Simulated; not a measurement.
# Pd(100) / 3 layers LiF / Au(100) under bias

Aim: the current through Pd(100) / 3 layers LiF / Au(100) against voltage, with the density solved under bias.

Calculated with an electronic-structure code; plane-wave DFT, PBE+D3(BJ), PAW files; relaxation of a short slab with its lowest layers held; PAW set soft_1, in the first sound run; inputs show where later runs differ.

## Step 1: The starting structure

The cell holds 14 atoms: 4 Pd, 3 F, 3 Li and 4 Au. Its edges and angles: a = 2.751 Å, b = 2.751 Å, c = 37.526 Å, α = 90.0°, β = 90.0°, γ = 90.0°. It derives from LiF and Au and Pd. Vacuum lies along c.

## Step 2: Relaxing the junction's middle

The distances at the junction aren't known in advance. A short slab of four layers a side finds them cheaply; its lowest layers are held. D3(BJ) dispersion is added in case the barrier binds weakly; it also acts between the metal's atoms, where it tends to overbind.

File input.yaml:

```yaml
crystal:
  lattice:
    - [2.7505039575, 0.0, 0.0]
    - [0.0, 2.7505039575, 0.0]
    - [0.0, 0.0, 37.5261419263]
  atoms:
    - { symbol: Pd, position: [0.5, 0.5, 0.1598885388] }
    - { symbol: Pd, position: [0.0, 0.0, 0.2117164087] }
    - { symbol: Pd, position: [0.5, 0.5, 0.2635442785] }
    - { symbol: Pd, position: [0.0, 0.0, 0.3153721484] }
    - { symbol: F, position: [0.0, 0.0, 0.3926516088] }
    - { symbol: Li, position: [0.5, 0.5, 0.3926516088] }
    - { symbol: F, position: [0.5, 0.5, 0.4481724908] }
    - { symbol: Li, position: [0.0, 0.0, 0.4481724908] }
    - { symbol: F, position: [0.0, 0.0, 0.5036933728] }
    - { symbol: Li, position: [0.5, 0.5, 0.5036933728] }
    - { symbol: Au, position: [0.0, 0.0, 0.5809728332] }
    - { symbol: Au, position: [0.5, 0.5, 0.6407042861] }
    - { symbol: Au, position: [0.0, 0.0, 0.7004357389] }
    - { symbol: Au, position: [0.5, 0.5, 0.7601671918] }
kpoints:
  mp_grid: { grid: [9, 9, 1] }
hamiltonian:
  xc: pbe
  dispersion: d3bj
  pseudopotentials: { kind: paw, paw: { folder: soft_1 } }
scf:
  occupations: { method: fermi_dirac, width: 0.1 }
relax:
  f_tol: 0.03
  max_steps: 80
  constraints: [{ sites: [0, 1] }]
output:
  write_potential: true
  write_density: true
  volumetric_format: npy
```

Started as:

```
dft run input.yaml --threads 4 --pin off --max-ram 15360MiB --backend cpu --events-out ev --progress --plain --runs-dir out
```

Numbers of over 12 decimals in the logs are rounded to 6 here.

The log of the run:

```text
Engine: dft, x86_64-unknown-linux-gnu
Pseudopotentials: kind: paw
Pseudopotential: Pd, paw, valence charge 18, recommended cutoff 420 eV (normal), soft_1/Pd.paw
Pseudopotential: F, paw, valence charge 7, recommended cutoff 420 eV (normal), soft_1/F.paw
Pseudopotential: Li, paw, valence charge 3, recommended cutoff 420 eV (normal), soft_1/Li.paw
Pseudopotential: Au, paw, valence charge 19, recommended cutoff 420 eV (normal), soft_1/Au.paw
Functional definition: PBE
  parameter kappa = 0.804
  parameter beta = 0.066725
  exchange = pbe_x(kappa = kappa, mu = beta*pi^2/3)
  correlation = pbe_c(beta = beta)
Crystal: 14 atoms, lattice volume = 283.895 Å³
Basis set: ecut = 420 eV, 5649 PW (Γ), exchange–correlation on 40×40×512 points (8 copies of the dense FFT grid, shifted against one another)
Bands: 107, of which v1, the nominal top of the filled ones, is band 89 counted from 1 (88 counted from 0)
Symmetry: 8 space group operations
Space group: P4mm (ITA 99), of the structure as read, at distance tolerance 6.6e-5 Å
k-points: 15 of 81
Non-local potential: Pd, projectors of the file, l = 0: 2, l = 1: 2, l = 2: 2, l = 3: 1
Non-local potential: F, projectors of the file, l = 0: 2, l = 1: 2, l = 2: 1
Non-local potential: Li, projectors of the file, l = 0: 3, l = 1: 2, l = 2: 1
Non-local potential: Au, projectors of the file, l = 0: 3, l = 1: 2, l = 2: 2, l = 3: 1
PAW form: soft (Blöchl's): semilocal exchange-correlation on the pseudo side does not see the compensation charge
PAW one-centre angular grid: Pd, 590 points (default); XC on 64 Gauss nodes
PAW one-centre angular grid: F, 110 points (default); XC on 64 Gauss nodes
PAW one-centre angular grid: Li, 110 points (default); XC on 96 Gauss nodes
PAW one-centre angular grid: Au, 590 points (default); XC on 64 Gauss nodes
Initial density: superposition of atomic densities (neutral atoms: chi_scale 0, normalization atom)
Initial wavefunctions: pseudopotential atomic-orbital guess
Functional: x = pbe(κ = 0.804, μ = 0.219515), c = pbe(β = 0.066725)
SCF iter   1: F=—  HF=-83560.586649 eV  |F-HF|=—  |Δ(HF+E_count)|=         —  Δρ=1.40e-1  dr2=7.07e2  ethr=3.10e-3  ⟨swp⟩=8.2  Hψ=6845  notcnv=0  defer=23
preconditioner: auto → LDOS  [metal: Δε(μ)=0.047 eV  Ē_g=8.648 eV  σ=0.100 eV  W_gap=0.12  n_scr=82 (ndim 8)  ℏωp=22.3 eV  f_vac=0.322  D(μ)=9.55/eV (n_scr^D=72)  β→1.0]
SCF iter   2: F=—  HF=-83554.916446 eV  |F-HF|=—  |Δ(HF+E_count)|=    5.67e0  Δρ=9.61e-2  dr2=2.84e1  ethr=3.10e-3  ⟨swp⟩=3.4  Hψ=4230  notcnv=0  defer=60
SCF iter   3: F=—  HF=-83548.112787 eV  |F-HF|=—  |Δ(HF+E_count)|=    6.80e0  Δρ=1.71e-2  dr2=2.15e0  ethr=3.10e-3  ⟨swp⟩=3.3  Hψ=3848  notcnv=0  defer=102
SCF iter   4: F=—  HF=-83547.813183 eV  |F-HF|=—  |Δ(HF+E_count)|=   3.00e-1  Δρ=7.32e-3  dr2=2.56e-1  ethr=1.21e-3  ⟨swp⟩=2.7  Hψ=2826  notcnv=0  defer=104
SCF iter   5: F=—  HF=-83547.790844 eV  |F-HF|=—  |Δ(HF+E_count)|=   2.23e-2  Δρ=3.55e-3  dr2=7.82e-2  ethr=1.44e-4  ⟨swp⟩=2.2  Hψ=2788  notcnv=0  defer=102
SCF iter   6: F=—  HF=-83547.786811 eV  |F-HF|=—  |Δ(HF+E_count)|=   4.03e-3  Δρ=8.29e-4  dr2=6.07e-3  ethr=4.39e-5  ⟨swp⟩=2.0  Hψ=2300  notcnv=0  defer=102
SCF iter   7: F=—  HF=-83547.786416 eV  |F-HF|=—  |Δ(HF+E_count)|=   3.95e-4  Δρ=5.65e-4  dr2=1.41e-3  ethr=3.41e-6  ⟨swp⟩=2.3  Hψ=2593  notcnv=0  defer=99
SCF iter   8: F=—  HF=-83547.786300 eV  |F-HF|=—  |Δ(HF+E_count)|=   1.16e-4  Δρ=1.56e-4  dr2=3.57e-4  ethr=7.95e-7  ⟨swp⟩=2.0  Hψ=2344  notcnv=0  defer=99
SCF iter   9: F=—  HF=-83547.786305 eV  |F-HF|=—  |Δ(HF+E_count)|=   4.65e-6  Δρ=7.93e-5  dr2=7.97e-5  ethr=2.01e-7  ⟨swp⟩=1.3  Hψ=1597  notcnv=0  defer=99
SCF iter  10: F=-83547.786292 eV  HF=-83547.786304 eV  |F-HF|=1.23e-5  |Δ(HF+E_count)|=   1.76e-7  Δρ=3.25e-5  dr2=1.43e-5  ethr=1.26e-8  ⟨swp⟩=12.0  Hψ=14533  notcnv=0
SCF 1 converged in 10 iterations: F = -83547.786292 eV  dr2 = 1.43e-5
  greatest PAW one-centre occupation: 1.000 electrons in one spin orbital (limit 2), on the Au atom at site 12 (counted from 0), in its partial waves of l = 0
relax step   1: F+E_penalty+E_count = -83547.78629214 eV  Δ(F+E_penalty+E_count) = +0.000e0 eV  max|allowed force component| = 1.689e-1 eV/Å  Δτ_max = 0.0000 Å  (10 SCF iters, dr2 threshold 2.25e-5 eV, accepted)
Initial density: handed on by an earlier stage of this run
Initial wavefunctions: those handed on with the density
iter 1 solved again at ethr=6.03e-4 eV; its pass at ethr=3.10e-3 eV (dr2=1.07e0 eV) is discarded
SCF iter   1: F=—  HF=-83547.893046 eV  |F-HF|=—  |Δ(HF+E_count)|=         —  Δρ=8.91e-3  dr2=1.08e0  ethr=6.03e-4  ⟨swp⟩=1.0  Hψ=6407  notcnv=0  defer=109
preconditioner: auto → LDOS  [metal: Δε(μ)=0.019 eV  Ē_g=10.236 eV  σ=0.100 eV  W_gap=0.05  n_scr=82 (ndim 8)  ℏωp=22.9 eV  f_vac=0.329  D(μ)=9.93/eV (n_scr^D=82)  β→1.0]
SCF iter   2: F=—  HF=-83547.848397 eV  |F-HF|=—  |Δ(HF+E_count)|=   4.46e-2  Δρ=6.64e-3  dr2=1.73e-1  ethr=6.03e-4  ⟨swp⟩=2.1  Hψ=2451  notcnv=0  defer=109
SCF iter   3: F=—  HF=-83547.816258 eV  |F-HF|=—  |Δ(HF+E_count)|=   3.21e-2  Δρ=3.34e-3  dr2=3.51e-2  ethr=9.71e-5  ⟨swp⟩=2.0  Hψ=2819  notcnv=0  defer=107
SCF iter   4: F=—  HF=-83547.808048 eV  |F-HF|=—  |Δ(HF+E_count)|=   8.21e-3  Δρ=4.36e-4  dr2=2.75e-3  ethr=1.97e-5  ⟨swp⟩=2.1  Hψ=2471  notcnv=0  defer=107
SCF iter   5: F=—  HF=-83547.807901 eV  |F-HF|=—  |Δ(HF+E_count)|=   1.47e-4  Δρ=2.38e-4  dr2=6.70e-4  ethr=1.54e-6  ⟨swp⟩=2.1  Hψ=2169  notcnv=0  defer=107
SCF iter   6: F=—  HF=-83547.807319 eV  |F-HF|=—  |Δ(HF+E_count)|=   5.82e-4  Δρ=1.09e-4  dr2=1.13e-4  ethr=3.76e-7  ⟨swp⟩=2.0  Hψ=1854  notcnv=0  defer=107
SCF iter   7: F=—  HF=-83547.807317 eV  |F-HF|=—  |Δ(HF+E_count)|=   2.10e-6  Δρ=5.52e-5  dr2=2.49e-5  ethr=6.37e-8  ⟨swp⟩=1.9  Hψ=1898  notcnv=0  defer=107
SCF iter   8: F=—  HF=-83547.807317 eV  |F-HF|=—  |Δ(HF+E_count)|=   4.06e-7  Δρ=3.23e-5  dr2=8.99e-6  ethr=1.40e-8  ⟨swp⟩=1.7  Hψ=1644  notcnv=0  defer=107
SCF iter   9: F=—  HF=-83547.807317 eV  |F-HF|=—  |Δ(HF+E_count)|=   1.68e-8  Δρ=1.52e-5  dr2=1.86e-6  ethr=5.05e-9  ⟨swp⟩=1.5  Hψ=1557  notcnv=0  defer=107
SCF iter  10: F=-83547.807317 eV  HF=-83547.807317 eV  |F-HF|=3.90e-8  |Δ(HF+E_count)|=   1.55e-7  Δρ=5.22e-6  dr2=7.32e-8  ethr=1.00e-9  ⟨swp⟩=10.3  Hψ=11214  notcnv=0
SCF 2 converged in 10 iterations: F = -83547.807317 eV  dr2 = 7.32e-8
  greatest PAW one-centre occupation: 1.000 electrons in one spin orbital (limit 2), on the Au atom at site 13 (counted from 0), in its partial waves of l = 0
relax step   2: F+E_penalty+E_count = -83547.80731671 eV  Δ(F+E_penalty+E_count) = -2.102e-2 eV  max|allowed force component| = 1.379e-1 eV/Å  Δτ_max = 0.1604 Å  (10 SCF iters, dr2 threshold 1.78e-6 eV, accepted)
SCF iter   1: F=—  HF=-83547.848851 eV  |F-HF|=—  |Δ(HF+E_count)|=         —  Δρ=5.27e-3  dr2=1.45e-1  ethr=2.12e-3  ⟨swp⟩=4.9  Hψ=3812  notcnv=0  defer=90
preconditioner: auto → LDOS  [metal: Δε(μ)=0.003 eV  Ē_g=10.232 eV  σ=0.100 eV  W_gap=0.01  n_scr=82 (ndim 8)  ℏωp=22.9 eV  f_vac=0.330  D(μ)=9.94/eV (n_scr^D=82)  β→1.0]
SCF iter   2: F=—  HF=-83547.846854 eV  |F-HF|=—  |Δ(HF+E_count)|=   2.00e-3  Δρ=4.46e-3  dr2=1.54e-1  ethr=8.16e-5  ⟨swp⟩=2.2  Hψ=3126  notcnv=0  defer=106
SCF iter   3: F=—  HF=-83547.820274 eV  |F-HF|=—  |Δ(HF+E_count)|=   2.66e-2  Δρ=1.35e-3  dr2=1.05e-2  ethr=8.16e-5  ⟨swp⟩=2.0  Hψ=2778  notcnv=0  defer=106
SCF iter   4: F=—  HF=-83547.818464 eV  |F-HF|=—  |Δ(HF+E_count)|=   1.81e-3  Δρ=3.82e-4  dr2=1.36e-3  ethr=5.91e-6  ⟨swp⟩=3.0  Hψ=2916  notcnv=0  defer=106
SCF iter   5: F=—  HF=-83547.818353 eV  |F-HF|=—  |Δ(HF+E_count)|=   1.11e-4  Δρ=1.79e-4  dr2=2.36e-4  ethr=7.63e-7  ⟨swp⟩=2.1  Hψ=2231  notcnv=0  defer=106
SCF iter   6: F=—  HF=-83547.817622 eV  |F-HF|=—  |Δ(HF+E_count)|=   7.31e-4  Δρ=7.42e-5  dr2=4.43e-5  ethr=1.33e-7  ⟨swp⟩=2.1  Hψ=2386  notcnv=0  defer=105
SCF iter   7: F=—  HF=-83547.817621 eV  |F-HF|=—  |Δ(HF+E_count)|=   1.34e-6  Δρ=3.91e-5  dr2=1.30e-5  ethr=2.49e-8  ⟨swp⟩=2.0  Hψ=1998  notcnv=0  defer=105
SCF iter   8: F=—  HF=-83547.817621 eV  |F-HF|=—  |Δ(HF+E_count)|=   2.69e-7  Δρ=1.85e-5  dr2=2.89e-6  ethr=7.31e-9  ⟨swp⟩=2.0  Hψ=1942  notcnv=0  defer=105
SCF iter   9: F=-83547.817620 eV  HF=-83547.817621 eV  |F-HF|=3.09e-7  |Δ(HF+E_count)|=   1.41e-8  Δρ=8.08e-6  dr2=4.26e-7  ethr=6.67e-10  ⟨swp⟩=10.4  Hψ=11443  notcnv=0
SCF 3 converged in 9 iterations: F = -83547.817620 eV  dr2 = 4.26e-7
relax step   3: F+E_penalty+E_count = -83547.81762050 eV  Δ(F+E_penalty+E_count) = -1.030e-2 eV  max|allowed force component| = 1.060e-1 eV/Å  Δτ_max = 0.1187 Å  (9 SCF iters, dr2 threshold 1.19e-6 eV, accepted)
[...]
relax step   4: F+E_penalty+E_count = -83547.82551795 eV  Δ(F+E_penalty+E_count) = -7.897e-3 eV  max|allowed force component| = 8.393e-2 eV/Å  Δτ_max = 0.1296 Å  (8 SCF iters, dr2 threshold 6.64e-6 eV, accepted)
[...]
relax step   5: F+E_penalty+E_count = -83547.82838798 eV  Δ(F+E_penalty+E_count) = -2.870e-3 eV  max|allowed force component| = 3.443e-2 eV/Å  Δτ_max = 0.0947 Å  (7 SCF iters, dr2 threshold 4.16e-6 eV, accepted)
SCF iter   1: F=—  HF=-83547.829753 eV  |F-HF|=—  |Δ(HF+E_count)|=         —  Δρ=5.41e-4  dr2=2.82e-3  ethr=1.39e-5  ⟨swp⟩=3.5  Hψ=3050  notcnv=0  defer=103
preconditioner: auto → LDOS  [metal: Δε(μ)=0.027 eV  Ē_g=10.276 eV  σ=0.100 eV  W_gap=0.07  n_scr=82 (ndim 8)  ℏωp=22.9 eV  f_vac=0.334  D(μ)=9.91/eV (n_scr^D=82)  β→1.0]
SCF iter   2: F=—  HF=-83547.829710 eV  |F-HF|=—  |Δ(HF+E_count)|=   4.28e-5  Δρ=3.85e-4  dr2=1.16e-3  ethr=1.58e-6  ⟨swp⟩=2.0  Hψ=2875  notcnv=0  defer=104
SCF iter   3: F=—  HF=-83547.829515 eV  |F-HF|=—  |Δ(HF+E_count)|=   1.95e-4  Δρ=1.15e-4  dr2=1.45e-4  ethr=6.51e-7  ⟨swp⟩=2.1  Hψ=2599  notcnv=0  defer=104
SCF iter   4: F=—  HF=-83547.829494 eV  |F-HF|=—  |Δ(HF+E_count)|=   2.13e-5  Δρ=3.60e-5  dr2=2.05e-5  ethr=8.16e-8  ⟨swp⟩=2.9  Hψ=2455  notcnv=0  defer=104
SCF iter   5: F=—  HF=-83547.829012 eV  |F-HF|=—  |Δ(HF+E_count)|=   4.82e-4  Δρ=1.81e-5  dr2=2.59e-6  ethr=1.15e-8  ⟨swp⟩=2.1  Hψ=2344  notcnv=0  defer=104
SCF iter   6: F=—  HF=-83547.829013 eV  |F-HF|=—  |Δ(HF+E_count)|=   1.57e-7  Δρ=9.05e-6  dr2=7.34e-7  ethr=1.46e-9  ⟨swp⟩=2.0  Hψ=1998  notcnv=0  defer=104
SCF iter   7: F=—  HF=-83547.829013 eV  |F-HF|=—  |Δ(HF+E_count)|=   1.69e-8  Δρ=4.44e-6  dr2=2.08e-7  ethr=4.12e-10  ⟨swp⟩=1.9  Hψ=1945  notcnv=0  defer=104
SCF iter   8: F=-83547.829013 eV  HF=-83547.829013 eV  |F-HF|=4.32e-8  |Δ(HF+E_count)|=   4.02e-9  Δρ=2.42e-6  dr2=5.67e-8  ethr=5.62e-11  ⟨swp⟩=9.1  Hψ=10061  notcnv=0
SCF 6 converged in 8 iterations: F = -83547.829013 eV  dr2 = 5.67e-8
relax step   6: F+E_penalty+E_count = -83547.82901251 eV  Δ(F+E_penalty+E_count) = -6.245e-4 eV  max|allowed force component| = 2.172e-2 eV/Å  Δτ_max = 0.0140 Å  (8 SCF iters, accepted)
NSCF: frozen V_eff on 15 k-points
the band table was solved once a step of the walk had ended and its energy, with any forces and stress, was formed, with the checks that follow a solve (8423 applications of the Hamiltonian). They found nothing against the state; the energy, forces and stress were not computed again (output.eigenvalues in the input reference)
WARN: The output density's exchange-correlation potential varies sharply where the density is thin. Do not read a vacuum level from v_tot or v_xc, or from such a field of the output density. On a cell that repeats whose density bears no net charge and no dipole along the vacuum's axis use v_es (v_loc + v_h of the components); under efield.dipole_correction with no amplitude use v_es + v_field, which holds any externa [...]
SCF converged after 8 iterations
Free energy (F): -83547.829013 eV
Harris-Foulkes:  -83547.829013 eV  (|F-HF|=4.32e-8)
Internal energy: -83547.518187 eV  (E = F + TS)
E sigma→0 (E₀):  -83547.673600 eV
Entropy (-TS):   -0.310825 eV (-22.202 meV/atom)
Fermi energy:    7.809580 eV
--- Per-component energies (eV) ---
  E_band       = -3428.374123
  E_kinetic    = 4757.864114
  E_local      = -247027.776533  (includes V_loc(G=0)·N_el)
  E_nonlocal   = 2080.027036
  E_hartree    = 121204.070106
  E_xc         = -1674.776887
  E_vxc        = -2079.310399  (∫ρ·V_xc dr)
  E_paw        = -54860.070651  (= ΣΔE_a)
  E_vpaw       = -3567.284478  (= ΣTr[D̂ρ^β])
  E_aug_tail   = 0.010389  (compensation charges beyond the density's cutoff)
  E_ewald      = 91978.515719
  E_disp       = -5.381480  (pairwise vdW)
  E_smearing   = -0.310825  (= −TS)
  E_closure    = -0.000000  (closes the sum)
  Σ components = -83547.829013   (vs F -83547.829013, Δ=0.00e0)
--- Forces (eV/Å), atoms counted from 1 ---
  atom   1  Pd     0.00000000     0.00000000    -0.00785373
  atom   2  Pd     0.00000000     0.00000000    -0.00359714
  atom   3  Pd    -0.00000000     0.00000000     0.00178579
  atom   4  Pd    -0.00000000     0.00000000     0.00623597
  atom   5  F      0.00000000     0.00000000    -0.01800653
  atom   6  Li     0.00000000     0.00000000     0.01444579
  atom   7  F      0.00000000     0.00000000    -0.00739070
  atom   8  Li     0.00000000     0.00000000     0.00411166
  atom   9  F      0.00000000     0.00000000    -0.01661390
  atom  10  Li    -0.00000000     0.00000000     0.02172478
  atom  11  Au     0.00000000     0.00000000     0.00242491
  atom  12  Au     0.00000000     0.00000000     0.00033087
  atom  13  Au     0.00000000     0.00000000     0.00196570
  atom  14  Au    -0.00000000     0.00000000     0.00056638
  max |Σ_I F_I| component: 1.30e-4 eV/Å
--- Band table (eV; the first three rows and the last of 15) ---
  k-point 0: bands = [... 85 lower, 7.0188, 7.1258, 7.1873, 7.2101, 7.2101, 7.6292, 7.7924, 7.9006, ... 14 higher]
  k-point 1: bands = [... 85 lower, 6.7938, 6.9237, 7.0655, 7.4191, 7.4444, 7.5657, 7.6923, 7.8757, ... 14 higher]
  k-point 2: bands = [... 85 lower, 6.5927, 6.7638, 7.0449, 7.1617, 7.2915, 7.7361, 7.8852, 8.5102, ... 14 higher]
  k-point 14: bands = [... 85 lower, 8.2008, 8.2795, 9.6604, 11.3047, 11.3664, 11.4765, 12.7000, 12.8928, ... 14 higher]
--- Relaxed structure (6 steps of the walk, 6 accepted, 0 SCFs on fresh bases) ---
  F+E_penalty+E_count = -83547.82901251 eV   max|allowed force component| = 2.172e-2 eV/Å
  atoms:
    - { symbol: Pd, position: [0.5, 0.5, 0.1598885388] }
    - { symbol: Pd, position: [0.0, 0.0, 0.2117164087] }
    - { symbol: Pd, position: [0.5, 0.5, 0.263522] }
    - { symbol: Pd, position: [0, 0.0, 0.315515] }
    - { symbol: F, position: [0, 0.0, 0.383869] }
    - { symbol: Li, position: [0.5, 0.5, 0.384707] }
    - { symbol: F, position: [0.5, 0.5, 0.438226] }
    - { symbol: Li, position: [0, 0.0, 0.439593] }
    - { symbol: F, position: [0, 0.0, 0.492847] }
    - { symbol: Li, position: [0.5, 0.5, 0.493779] }
    - { symbol: Au, position: [0, 0.0, 0.571531] }
    - { symbol: Au, position: [0.5, 0.5, 0.630903] }
    - { symbol: Au, position: [0, 0.0, 0.690188] }
    - { symbol: Au, position: [0.5, 0.5, 0.749879] }
```

It took 58 s on 4 threads of Intel Xeon Platinum 8488C (Sapphire Rapids), shared host; peak memory 1.1 GiB.

Step by step:

```csv
step,energy less that of the first step (eV),largest force component (eV/Å)
1,0.0000,0.1689
2,-0.0210,0.1379
3,-0.0313,0.1060
4,-0.0392,0.0839
5,-0.0421,0.0344
6,-0.0427,0.0217
```

Forces are held to the 8 operations that the run works with; a distortion that breaks them can't arise in this run.

The atoms that moved most (Å):

```csv
atom,dx,dy,dz,length
F9,0.000,0.000,-0.407,0.407
Au14,0.000,0.000,-0.386,0.386
Au13,0.000,0.000,-0.385,0.385
F7,0.000,0.000,-0.373,0.373
Li10,0.000,0.000,-0.372,0.372
Au12,0.000,0.000,-0.368,0.368
Au11,0.000,0.000,-0.354,0.354
F5,0.000,0.000,-0.330,0.330
```

The relaxed structure:

```cif
data_structure
_symmetry_space_group_name_H-M 'P 1'
_symmetry_Int_Tables_number 1
_cell_length_a 2.7505
_cell_length_b 2.7505
_cell_length_c 37.5261
_cell_angle_alpha 90.000
_cell_angle_beta 90.000
_cell_angle_gamma 90.000
_cell_volume 283.90
loop_
_atom_site_label
_atom_site_type_symbol
_atom_site_fract_x
_atom_site_fract_y
_atom_site_fract_z
_atom_site_occupancy
Pd1 Pd 0.50000 0.50000 0.15989 1
Pd2 Pd 0.00000 0.00000 0.21172 1
Pd3 Pd 0.50000 0.50000 0.26352 1
Pd4 Pd 0.00000 0.00000 0.31552 1
F5 F 0.00000 0.00000 0.38387 1
Li6 Li 0.50000 0.50000 0.38471 1
F7 F 0.50000 0.50000 0.43823 1
Li8 Li 0.00000 0.00000 0.43959 1
F9 F 0.00000 0.00000 0.49285 1
Li10 Li 0.50000 0.50000 0.49378 1
Au11 Au 0.00000 0.00000 0.57153 1
Au12 Au 0.50000 0.50000 0.63090 1
Au13 Au 0.00000 0.00000 0.69019 1
Au14 Au 0.50000 0.50000 0.74988 1
```

This step gave:

```
free energy             : -83547.8290 eV
energy at zero smearing : -83547.6736 eV
Fermi energy            : 7.810 eV
```

The largest force component on a free atom ends at 0.022 eV/Å, under the tolerance of 0.03, after 6 steps.

(Part 1 of 2 ends here.)

[Logs are printed without paths, hosts, clocks, repeated set-up lines and the standing remarks that a program may print on its own settings, such as how far it seeks lower states.]

[Hosts, paths, dates, database ids (printed as entryN), source tags and the programs' standing remarks are cut or masked in the printed files.]
